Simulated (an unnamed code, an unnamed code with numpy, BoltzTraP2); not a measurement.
# Ba2TeSe (invented, CuAu-ordered zincblende type): band edges, effective masses and transport, part 3 of 4

How do electrons and holes move in Ba2TeSe (invented, CuAu-ordered zincblende type)? Find the band edges, their curvature and the transport coefficients against doping.

unnamed code; DFT PBE, scalar-relativistic, plane waves, PAW.

So far, gap on the ground-state mesh (eV): step 2 (a first look on a coarse mesh) 2.30; step 3 (rough relaxation) 2.36; step 5 (tighter thresholds) 2.37; step 7 (curvature at the band edges) 2.37.

## Step 8: Boltzmann transport at constant relaxation time

Boltzmann transport with one relaxation time: doping only moves the chemical potential, and τ drops out of the Seebeck and Hall coefficients.

This step: DFT PBE, scalar-relativistic, plane waves, PAW (unnamed code with numpy post-processing).

Numbers from this step:

```
hole density-of-states mass at 300 K     : 6.42 m_e, all valleys
electron density-of-states mass at 300 K : 0.41 m_e, all valleys; rough where light
gap used                                 : 2.369 eV
```

Rigid bands, constant relaxation time; rows that the mesh does not resolve are left out; y agrees with x. Transport, by row, the first 40 of 48 rows:

```
T (K)  doping (cm^-3, + holes)  mu - E_VBM (eV)  S x (uV/K)  S z (uV/K)  sigma/tau x (1/(Ω m s))  sigma/tau z (1/(Ω m s))  kappa_e/tau x (W/(m K s))  kappa_e/tau z (W/(m K s))  S² sigma/tau x (W/(m K² s))  S² sigma/tau z (W/(m K² s))  R_H, B along z (cm³/C)  Lorenz number (1e-8 V²/K²)  conductivity mass (m_e)  minority/majority carriers  mean S with tau ~ 1/DOS (uV/K)
  300                 -1.00e21            2.867       -46.2       -41.3                  1.73e19                  4.03e19                    1.54e14                    3.08e14                      3.70e10                      6.87e10                -0.00547                        2.74                     1.13                    2.80e-49                            62.4
  300                 -3.00e20            2.702         -21       -36.1                  1.08e19                  1.81e19                    7.65e13                    1.33e14                       4.80e9                      2.35e10                 -0.0216                         2.4                    0.638                    5.60e-46                             6.2
  300                 -1.00e20            2.547       -52.1       -60.1                  5.28e18                  7.02e18                    3.53e13                    4.87e13                      1.43e10                      2.54e10                  -0.063                        2.26                    0.481                    6.60e-43                           -24.8
  300                 -3.00e19            2.446      -111.1      -116.3                  1.82e18                  2.23e18                    1.11e13                    1.42e13                      2.24e10                      3.01e10                  -0.209                        2.06                    0.433                    1.10e-40                           -76.4
  300                 -1.00e19            2.393      -186.9      -190.8                  6.26e17                  7.53e17                    3.56e12                    4.47e12                      2.19e10                      2.74e10                  -0.627                        1.93                    0.422                    2.50e-39                          -145.1
  300                 -3.00e18            2.353      -283.1      -286.5                  1.90e17                  2.27e17                    1.04e12                    1.30e12                      1.52e10                      1.86e10                   -2.09                        1.85                    0.418                    4.00e-38                          -237.6
  300                 -1.00e18            2.322      -375.5      -378.7                  6.35e16                  7.58e16                    3.43e11                    4.27e11                       8.96e9                      1.09e10                   -6.27                        1.83                    0.417                    4.00e-37                          -328.8
  300                 -1.00e17            2.261      -572.8      -576.1                  6.36e15                  7.59e15                    3.41e10                    4.25e10                       2.09e9                       2.52e9                   -62.7                        1.82                    0.416                    4.20e-35                          -525.6
  300                  1.00e17            0.215       955.2       951.5                  5.60e14                  1.02e15                     3.58e9                     4.69e9                       5.11e8                       9.27e8                     165                        1.84                     3.94                    4.20e-35                           857.3
  300                  1.00e18           0.1554       756.8       753.1                  5.60e15                  1.02e16                    3.58e10                    4.68e10                       3.21e9                       5.81e9                    16.5                        1.84                     3.94                    4.20e-37                             659
  300                  3.00e18            0.127       662.3       658.5                  1.68e16                  3.07e16                    1.07e11                    1.40e11                       7.37e9                      1.33e10                    5.49                        1.84                     3.94                    4.70e-38                           564.4
  300                  1.00e19           0.0958       558.8       554.9                  5.59e16                  1.02e17                    3.58e11                    4.67e11                      1.75e10                      3.15e10                    1.65                        1.84                     3.95                    4.20e-39                           461.1
  300                  3.00e19           0.0671       465.1       460.8                  1.67e17                  3.06e17                    1.07e12                    1.39e12                      3.62e10                      6.50e10                   0.551                        1.84                     3.96                    4.60e-40                           367.5
  300                  1.00e20           0.0349       364.3       358.9                  5.51e17                  1.01e18                    3.52e12                    4.56e12                      7.32e10                      1.31e11                   0.167                        1.83                     3.99                    4.00e-41                           267.6
  300                  3.00e20           0.0038       277.3       268.7                  1.61e18                  2.98e18                    1.02e13                    1.30e13                      1.24e11                      2.15e11                  0.0568                         1.8                     4.09                    4.00e-42                           183.5
  300                  1.00e21          -0.0355         193       174.5                  5.00e18                  9.38e18                    3.14e13                    3.81e13                      1.86e11                      2.85e11                   0.018                        1.74                     4.36                    2.60e-43                           112.1
  600                 -1.00e21            2.837       -74.2       -71.9                  1.79e19                  3.74e19                    3.27e14                    5.62e14                      9.86e10                      1.93e11                -0.00549                        2.77                     1.15                    2.40e-24                            50.3
  600                 -3.00e20            2.676         -56       -79.4                  1.00e19                  1.69e19                    1.50e14                    2.60e14                      3.14e10                      1.07e11                 -0.0231                        2.53                    0.687                    1.80e-22                             2.8
  600                 -1.00e20            2.529       -99.5      -117.3                  4.79e18                  6.69e18                    5.71e13                    9.08e13                      4.74e10                      9.20e10                 -0.0655                         2.1                     0.52                    9.10e-21                           -53.9
  600                 -3.00e19            2.417      -180.4      -193.8                  1.64e18                  2.13e18                    1.76e13                    2.63e13                      5.35e10                      7.99e10                  -0.214                        1.89                    0.468                    2.60e-19                          -133.6
  600                 -1.00e19            2.344      -267.5      -279.5                  5.68e17                  7.21e17                    5.82e12                    8.55e12                      4.06e10                      5.63e10                   -0.64                        1.81                    0.455                    3.30e-18                          -218.8
  600                 -3.00e18            2.275      -368.4      -379.9                  1.73e17                  2.17e17                    1.74e12                    2.54e12                      2.34e10                      3.14e10                   -2.13                        1.78                    0.451                    4.10e-17                          -318.8
  600                 -1.00e18            2.217      -462.3      -473.6                  5.77e16                  7.26e16                    5.79e11                    8.43e11                      1.23e10                      1.63e10                   -6.39                        1.77                     0.45                    3.80e-16                          -412.3
  600                 -1.00e17            2.097      -660.3      -671.6                  5.78e15                  7.26e15                    5.79e10                    8.42e10                       2.52e9                       3.28e9                   -63.9                        1.77                    0.449                    3.90e-14                          -610.2
  600                  1.00e17           0.5001        1055        1013                  4.74e14                  7.06e14                     4.00e9                     3.39e9                       5.28e8                       7.24e8                     177                        1.15                     5.11                    3.90e-14                           987.7
  600                  1.00e18            0.381       856.6       814.2                  4.74e15                  7.06e15                    4.00e10                    3.39e10                       3.48e9                       4.68e9                    17.7                        1.15                     5.11                    3.90e-16                           789.3
  600                  3.00e18           0.3242       761.9       719.5                  1.42e16                  2.12e16                    1.20e11                    1.02e11                       8.26e9                      1.10e10                    5.91                        1.15                     5.11                    4.30e-17                           694.6
  600                  1.00e19           0.2619       658.2       615.8                  4.74e16                  7.06e16                    4.00e11                    3.39e11                      2.06e10                      2.68e10                    1.77                        1.15                     5.11                    3.90e-18                             591
  600                  3.00e19           0.2049       563.7       521.1                  1.42e17                  2.11e17                    1.20e12                    1.02e12                      4.52e10                      5.74e10                   0.591                        1.15                     5.11                    4.30e-19                           496.7
  600                  1.00e20           0.1421       460.3       417.4                  4.73e17                  7.01e17                    3.98e12                    3.37e12                      1.00e11                      1.22e11                   0.178                        1.15                     5.13                    3.80e-20                           394.2
  600                  3.00e20           0.0836       366.6       322.8                  1.41e18                  2.07e18                    1.18e13                    1.00e13                      1.90e11                      2.16e11                  0.0593                        1.14                     5.18                    4.10e-21                             303
  600                  1.00e21           0.0156       265.8       218.9                  4.63e18                  6.57e18                    3.82e13                    3.22e13                      3.27e11                      3.15e11                  0.0178                        1.14                     5.34                    3.30e-22                           210.3
  900                 -1.00e21            2.801      -104.5       -99.5                  1.79e19                  3.47e19                    4.84e14                    7.35e14                      1.96e11                      3.43e11                -0.00555                        2.68                      1.2                    6.30e-16                            34.2
  900                 -3.00e20            2.632        -105      -126.2                  8.88e18                  1.50e19                    2.16e14                    3.40e14                      9.79e10                      2.39e11                 -0.0247                        2.62                    0.775                    1.90e-14                           -18.3
  900                 -1.00e20            2.489      -152.1      -175.5                  4.03e18                  5.96e18                    7.87e13                    1.27e14                      9.33e10                      1.84e11                 -0.0714                        2.25                    0.603                    3.60e-13                           -86.8
  900                 -3.00e19            2.363      -237.1      -258.5                  1.38e18                  1.92e18                    2.39e13                    3.84e13                      7.75e10                      1.28e11                  -0.231                        2.05                    0.542                    6.00e-12                          -176.9
  900                 -1.00e19            2.267      -326.2      -346.7                  4.78e17                  6.52e17                    7.94e12                    1.27e13                      5.08e10                      7.84e10                  -0.687                        1.98                    0.526                    6.20e-11                          -266.8
  900                 -3.00e18             2.17      -427.9      -448.2                  1.45e17                  1.97e17                    2.38e12                    3.82e12                      2.66e10                      3.96e10                   -2.28                        1.95                     0.52                    7.30e-10                          -368.8
  900                 -1.00e18            2.083        -522      -542.2                  4.86e16                  6.58e16                    7.93e11                    1.27e12                      1.33e10                      1.93e10                   -6.84                        1.95                    0.518                     6.70e-9                          -462.9
  900                 -1.00e17            1.904      -720.2      -740.3                  4.87e15                  6.59e15                    7.93e10                    1.27e11                       2.53e9                       3.61e9                   -68.4                        1.94                    0.518                     6.70e-7                          -661.1
```

Mean of the diagonal. Seebeck coefficient against p-type doping:

```
p-type doping (cm^-3)  300 K (μV/K)  600 K (μV/K)  900 K (μV/K)
               1.0e17           954          1041          1068
               1.0e18           756           842           869
               3.0e18           661           748           775
               1.0e19           558           644           671
               3.0e19           464           550           576
               1.0e20           362           446           472
               3.0e20           274           352           378
               1.0e21           187           250           274
```

The density of states has structure finer than the step of the table below, so its rows give means over 0.1 eV, whole bins alone (the curve runs from -1.5 to 3.86 eV). Peaks (eV: height): -0.84: 21.2, -0.58: 25.9, -0.36: 17.9, -0.14: 18.5, 2.90: 6.96.

Table of density of states by energy, zero at the valence-band maximum; means over each step:

```
energy (eV)  density of states (states/eV/cell)
       -1.2                                   0
       -1.1                               0.989
       -1.0                                4.74
       -0.9                                10.3
       -0.8                                16.5
       -0.7                                7.18
       -0.6                                11.2
       -0.5                                10.2
       -0.4                                13.6
       -0.3                                14.7
       -0.2                                14.0
       -0.1                                15.0
        0.0                                1.61
        0.1                                   0
        0.2                                   0
        0.3                                   0
        0.4                                   0
        0.5                                   0
        0.6                                   0
        0.7                                   0
        0.8                                   0
        0.9                                   0
        1.0                                   0
        1.1                                   0
        1.2                                   0
        1.3                                   0
        1.4                                   0
        1.5                                   0
        1.6                                   0
        1.7                                   0
        1.8                                   0
        1.9                                   0
        2.0                                   0
        2.1                                   0
        2.2                                   0
        2.3                                   0
        2.4                              0.0590
        2.5                               0.153
        2.6                               0.242
        2.7                               0.383
        2.8                               0.655
        2.9                                3.69
        3.0                                3.23
        3.1                                3.87
        3.2                                4.34
        3.3                                3.89
        3.4                                3.66
        3.5                                3.55
        3.6                                3.60
        3.7                                3.11
        3.8                                3.90
```

Settings: bands on 12×12×8 points, 928 star functions (5 a point), sums on 70×70×50; no shift of the gap.

The thermal density-of-states mass of electrons, 0.41 mₑ, agrees with 0.39 mₑ from the curvature and the valley count.

Measured cost of this study's runs, whether or not they are used above (unnamed code, PBE, Ba2TeSe, 4 atoms, cutoff 420 eV), all on 2 threads of Intel Xeon Platinum 8488C (Sapphire Rapids), shared host:

| run | k-mesh | dense mesh | runs | wall time |
| --- | --- | --- | --- | --- |
| SCF | 4×4×4 | – | 1 | 3.7 s |
| cell relaxation | 4×4×4 | – | 1 | 23 s |
| cell relaxation | 6×6×4 | – | 2 | 15 to 40 s each |
| SCF | 6×6×4 | – | 1 | 16 s |
| SCF, dense-mesh levels and bands, from a saved state | 6×6×4 | 12×12×8 | 1 | 42 s |
| SCF and states at listed k-points, from a saved state | 6×6×4 | – | 1 | 59 s |

(Continued in part 4 of 4.)

[Launcher and loader lines and one remark on files are left out of these logs.]

[Logs are printed without paths, hosts, clocks, repeated set-up lines and the standing remarks that a program may print on its own settings, such as how far it seeks lower states.]

[Hosts, paths, dates, database ids (printed as entryN), source tags and the programs' standing remarks are cut or masked in the printed files.]
